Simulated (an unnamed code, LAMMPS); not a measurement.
# Glassy Ga2O3 (115 atoms): from LDA to hybrid functionals, part 2 of 2

Wanted: a ladder of functionals for glassy Ga2O3 (115 atoms) at one geometry.

unnamed code; Kohn-Sham DFT, PBE, PAW (set soft_2), plane waves.

The cell: 46 Ga and 69 O. The quench rate of 100 K/ps far exceeds what a furnace or splat quench reaches. The network of bonds at the start is that of the classical potential that made the cell. Sampling is at Γ alone, for a cell whose shortest periodic width is 11 Å.

So far. Step 9 (Functional B3LYP): Forces differ from the reference by 111 meV/Å r.m.s., 18 % of their size; the pressure by -3.5 GPa and the gap by +1.8 eV. It took 64 s and 25 cycles; the reference's time can't be set against it, since the two runs asked for unlike analyses. Step 10 (Another setting: accuracy = "medium"): Forces differ from the reference by 0 meV/Å r.m.s., 1.0e-4 % of their size. The change had no effect here: energy, forces and cycles are those of the reference.

**12. The reference in detail**

The comparisons rest on this run, so its electronic structure is set out here.

Neighbours are counted within 2.50 Å (O-Ga).

Length of the force by element and coordination:

```tsv
element	coordination	atoms	mean length of the force (eV/Å)	spread	least	most
Ga	all	46	1.08	0.458	0.158	2.29
Ga	5	29	1.15	0.429	0.441	2.29
Ga	6	17	0.964	0.482	0.158	1.76
O	all	69	0.873	0.358	0.214	2.21
O	2	2	1.44	0.763	0.681	2.21
O	3	26	0.800	0.299	0.214	1.42
O	4	40	0.886	0.336	0.217	1.52
O	5	1	1.09	0	1.09	1.09
```

Löwdin charges by element and coordination (they lack the spilled electrons, 0.026 e an atom on average):

```tsv
element	coordination	atoms	mean charge (e)	spread	least	most
Ga	all	46	1.00	0.0161	0.972	1.05
Ga	5	29	1.01	0.014	0.984	1.05
Ga	6	17	0.991	0.0127	0.972	1.01
O	all	69	-0.625	0.0174	-0.660	-0.583
O	2	2	-0.651	0.0046	-0.656	-0.647
O	3	26	-0.636	0.0136	-0.660	-0.611
O	4	40	-0.616	0.0144	-0.639	-0.583
O	5	1	-0.636	0	-0.636	-0.636
```

Density of states as counts of states in windows of 1 eV (from the Fermi level), total and the larger projections:

```tsv
from (eV)	to (eV)	total	O p	Ga p	Ga s	Ga d
-14	-13	386.7	4.1	1.2	0.4	377.8
-13	-12	69.4	0.6	0.8	0.3	61.8
-12	-8	0.0	0.0	0.0	0.0	0.0
-8	-7	0.4	0.2	0.0	0.1	0.0
-7	-6	33.6	19.7	1.7	10.8	0.5
-6	-5	39.9	24.3	2.6	10.5	0.5
-5	-4	46.1	32.3	7.4	4.0	0.5
-4	-3	58.8	45.1	9.4	1.9	0.7
-3	-2	69.4	58.2	7.9	1.0	0.8
-2	-1	89.8	81.8	4.7	0.7	1.1
-1	0	74.7	71.4	1.4	0.3	0.6
0	1	3.3	1.4	0.1	1.2	0.0
1	2	0.0	0.0	0.0	0.0	0.0
2	3	1.7	0.6	0.2	0.7	0.0
3	4	20.6	6.7	2.8	8.3	0.0
4	5	36.2	11.4	5.1	16.2	0.1
```

The curve was stored every 0.100 eV, coarse against its broadening of 0.08 eV, so these counts are rough.

With fixed occupations the program's Fermi level is the highest filled level.

Between -19 and -14 eV lie 142 more states.

The levels nearest the highest filled one (over half full), pooled over k-points and spins:

```tsv
level less the highest filled one (eV)	occupation
-0.250	2
-0.229	2
-0.216	2
-0.150	2
-0.0323	2
0	2
0.575	0
2.99	0
3.06	0
3.12	0
3.19	0
3.25	0
```

Electrostatic potential energy in the bc plane at fractional x = 0.522, with atoms of Ga and O within 0.2 Å of it. With pseudopotentials it is smooth inside the atoms' cores, unlike the true potential.

Ten even steps from '0' (-26 eV) to '9' (13 eV), each cell a mean:
```
5678988899999998633347888888876
7888888999999998666678877667875
2775446899999981028999986557720
3743323799999970018999987778841
8743333799999996479999998789998
9863335899999998999999951179999
9987778999999998899999820059999
9999999999999998447999974489999
8999999999999995003888889999888
6899999999999987326888889986434
3799999997799865678998889974233
3799999940048533358998458974233
6899999830037433348997337986434
8998765675588643468999889999878
9997433358999877789987678999889
9986333348999999999853335882017
9997433367668999999743333770005
9999866783004899999853334786348
9999999983004899999876557899999
9987898887568999999998889999999
6688887556899999998899999999986
3357885333689999865578999999853
3337886434789998533337999999743
3347887767899998433336899999753
```
Columns run along b (11.1 Å; values clipped at the 3rd and 97th percentile), rows up along c (11.1 Å). Atoms in or near the plane, at fractional coordinates: Ga at (0.95, 0.53), Ga at (0.60, 0.02), Ga at (0.14, 0.82), Ga at (0.19, 0.35), Ga at (0.72, 0.30), Ga at (0.01, 0.05), O at (0.52, 0.86), O at (0.31, 0.49), O at (0.92, 0.31), O at (0.34, 0.24).

Valence density in the bc plane at fractional x = 0.522, with atoms of Ga and O within 0.2 Å of it. It is the smooth field of the valence electrons, not physical close to the nuclei.

Values in e/Å³, 13 rows by 16 columns, each cell a mean:
```
 1  0  0  0  0  0  0  0  1  3  1  1  1  0  0  1
 2  1  4  0  0  0  0  1  4  1  0  0  0  0  1  3
 0  2 18  1  0  0  0  1  2  0  0  0  1  1  0  1
 0  0  0  0  0  0  0  0  0  0  0  0  4  2  0  0
 0  0  0  0  0  0  0  0  3  2  0  0  1  0  0  0
 1  0  0  0  0  1  0  0  1  1  0  0  0  0  3 10
 1  0  0  0  3  4  1  3  3  0  0  2  1  0  2  8
 0  0  1  2  1  1  0  1  1  0  0  1  0  0  0  0
 0  0  5 15  1  0  0  0  0  0  1  8  2  1  4  2
 0  0  0  0  1  4  2  0  0  0  1  9  2  0  2  1
 0  1  1  0  1  2  1  0  0  0  0  0  0  0  0  0
 4  1  0  0  1  0  0  0  0  0  0  0  0  0  0  1
13  1  0  1  1  0  0  0  1 17  4  0  0  0  0  3
```
Columns run along b (11.1 Å), rows up along c (11.1 Å). Atoms in or near the plane, at fractional coordinates: Ga at (0.95, 0.53), Ga at (0.60, 0.02), Ga at (0.14, 0.82), Ga at (0.19, 0.35), Ga at (0.72, 0.30), Ga at (0.01, 0.05), O at (0.52, 0.86), O at (0.31, 0.49), O at (0.92, 0.31), O at (0.34, 0.24).

Mean Löwdin charges: Ga +1.00, O -0.62 e. The largest share in the top eV of filled states is O p (96 % of the projected weight), and in the lowest eV of empty states Ga s (62 % of the projected weight).

**13. Distances and neighbours**

Bonds and neighbours are counted at the geometry of the runs.

Density 5.3 g/cm³, 11.75 Å³ an atom.

g(r), total and by pair (bins of 0.1 Å):

```tsv
r (Å)	total	O-O	O-Ga	Ga-Ga
1.65	0.00	0.00	0.00	0.00
1.75	0.10	0.00	0.21	0.00
1.85	0.74	0.00	1.55	0.00
1.95	3.02	0.00	6.29	0.00
2.05	2.42	0.00	5.04	0.00
2.15	1.52	0.00	3.17	0.00
2.25	0.90	0.00	1.87	0.00
2.35	0.56	0.00	1.17	0.00
2.45	0.16	0.00	0.34	0.00
2.55	0.35	0.69	0.21	0.00
2.65	0.67	1.53	0.24	0.00
2.75	1.42	3.64	0.18	0.13
2.85	1.31	3.10	0.29	0.37
2.95	1.25	2.44	0.31	1.40
3.05	1.08	1.80	0.22	2.06
3.15	1.25	2.15	0.34	1.94
3.25	1.31	1.59	0.55	2.98
3.35	0.99	0.77	0.51	2.89
3.45	0.87	0.99	0.40	2.05
3.55	1.04	0.61	0.96	2.26
3.65	1.19	0.61	1.07	2.83
3.75	1.12	0.84	1.23	1.45
3.85	1.05	0.76	1.26	1.10
3.95	0.83	0.55	1.09	0.72
4.05	0.80	0.58	1.01	0.68
4.15	0.92	0.79	1.22	0.30
4.25	0.72	0.33	1.16	0.28
4.35	0.95	0.69	1.36	0.32
4.45	0.84	0.62	1.08	0.61
4.55	0.93	0.46	1.47	0.34
4.65	1.11	0.75	1.60	0.42
4.75	1.05	0.92	1.31	0.58
4.85	0.96	0.90	1.21	0.35
4.95	1.23	1.27	1.44	0.54
5.05	1.07	1.08	1.24	0.56
5.15	0.88	1.04	0.78	0.84
5.25	1.17	1.54	0.93	1.07
5.35	1.06	1.64	0.69	0.85
5.45	1.12	1.44	0.83	1.26
```

Bonds by pair of elements; cutoffs follow the first minimum of g(r), held within bounds set by covalent radii, and pairs that aren't listed don't count as bonded:

```tsv
pair A-B	cutoff (Å)	bonds	mean length (Å)	spread (Å)	shortest (Å)	B about A	A about B
O-Ga	2.5	247	2.08	0.146	1.78	3.58	5.37
```

How many atoms have how many bonded neighbours:

```tsv
element	mean	2	3	4	5	6
Ga	5.37	0	0	0	29	17
O	3.58	2	26	40	1	0
```

Oxygen atoms by the number of network formers (Si, P, Ge, B, Al, As, Ga) bound to them:

```tsv
network formers bound to O	O atoms	per cent
0	0	0
1	0	0
2	2	2.9
3	26	37.7
4	40	58
5	1	1.4
```

Network units: each former by its oxygen neighbours and how many of them bridge to another former:

```tsv
former	O neighbours	bridging O	atoms
Ga	5	5	29
Ga	6	6	17
```

Rings of the network by King's shortest-path rule, up to 12 atoms, one path for each pair of neighbours; H, halogens, alkali and alkaline-earth atoms are left out, and the last column divides by all other atoms, bonded or not:

```tsv
ring size (atoms)	rings	per network atom
4	76	0.661
6	202	1.76
8	110	0.957
10	1	0.009
```

For some of the pairs, g(r) has its first main peak near 2.8 Å (O-O) and 2.0 Å (O-Ga). By these cutoffs 63 % of Ga atoms have 5 and 58 % of O atoms have 4 bonded neighbours. 3 % of the oxygens bridge two formers (Ga) and 0 % are non-bridging; 38 % join three; 58 % join four; 1 % join five. The commonest Ga unit has 5 oxygens, 5 of them shared with other formers (29 of 46 atoms). Rings of 6 atoms are the most common (52 % of those counted); sizes run from 4 to 10.

A closer look about O101, picked at random: 12 atoms, nearest first, numbered in the order of the input, with positions taken from that point.

```tsv
atom	x	y	z	distance (Å)	bonds	Löwdin charge (e)	Fx	Fy	Fz (eV/Å)
O101	0.00	0.00	0.00	0.00	4	-0.64	0.41	0.69	0.34
Ga11	-0.49	-1.82	0.69	2.01	6	0.98	0.67	0.38	-1.04
Ga40	0.51	0.87	-1.88	2.13	6	0.99	0.11	-0.68	0.80
Ga14	1.84	0.31	1.29	2.26	6	0.99	-1.06	0.11	0.92
Ga15	-1.17	1.77	0.98	2.33	6	0.98	0.15	0.02	0.07
O110	0.35	-1.00	2.57	2.78	4	-0.61	0.12	0.23	0.86
O53	0.66	1.74	2.11	2.82	4	-0.60	-0.18	-0.27	0.09
O79	-0.46	2.67	-0.85	2.84	4	-0.62	-0.43	-0.22	0.07
O54	2.92	-0.28	-0.13	2.93	4	-0.60	0.35	-0.27	-0.77
O48	-0.93	-2.53	-1.18	2.94	3	-0.64	-0.57	0.73	-0.17
O60	1.59	-2.44	0.52	2.96	4	-0.64	-0.19	0.41	-1.31
O98	-1.23	0.53	-2.66	2.97	4	-0.61	-0.68	0.02	0.16
```

The column of bonds counts only the pairs O-Ga within 2.50 Å; other neighbours, such as metal atoms beside each other in a compound, aren't counted, and periodic images can show an atom twice.

**14. Outcome**

- free energy per atom: -1853.7531 eV/atom
- pressure: -12.27 GPa
- r.m.s. force component: 0.6008 eV/Å
- gap (highest filled to lowest empty level): 0.5754 eV
- wall time of the 8 DFT runs: 3.5 min

In order of size, the gap is 0.491 eV (LDA), 0.517 eV (PBEsol), 0.575 eV (PBE), 1.11 eV (r2SCAN), 2.11 eV (HSE06), 2.41 eV (B3LYP) and 2.83 eV (PBE0). Accuracy = "medium" had no effect here: forces stay within 0.002 meV/Å and the energy within 0.002 meV/atom. Among the changes of functional, dispersion, potentials or spin set against this reference, functional PBE0 moves the forces most, by 129 meV/Å r.m.s. (21 %). The gap changes by +1.54 eV with HSE06.

Between filled and empty levels lie 0.575 eV (at Γ alone); a semilocal functional tends to put such gaps too low. In a disordered cell it changes from sample to sample, and tail or defect levels can set it. With the cutoffs above, 63 % of Ga atoms have 5 and 58 % of O atoms have 4 bonded neighbours. 3 % of the oxygens bridge two formers (Ga) and 0 % are non-bridging; 38 % join three; 58 % join four; 1 % join five.

**Limits.** The force components of 0.60 eV/Å r.m.s. hold both thermal displacement and the mismatch between the potential that made the cell and DFT. The pressure of -12 GPa is that of one thermal frame, in which the classical model's bond lengths enter as well as the volume, without the kinetic term.

Calculation beside experiment:

```tsv
quantity	measured	this cell	difference	method of the measurement
optical gap	4.98 eV	0.575 eV	-4.40 eV	UV-vis transmittance, Tauc plot
```

The network comes from the model that made the cell; DFT did not move the atoms, so distances and counts test that model. An optical gap and a spacing of Kohn–Sham levels are different quantities.

Measured cost: 4.2 s on 1 × NVIDIA H100 80GB HBM3 with 6 threads of AMD EPYC 7R13 (Zen 3), shared host (unnamed code, SCF and DOS, PBE, Ga2O3, 115 atoms, k-mesh 1×1×1, cutoff 420 eV).

[Logs are printed without paths, hosts, clocks, repeated set-up lines and the standing remarks that a program may print on its own settings, such as how far it seeks lower states.]

[Hosts, paths, dates, database ids (printed as entryN), source tags and the programs' standing remarks are cut or masked in the printed files.]
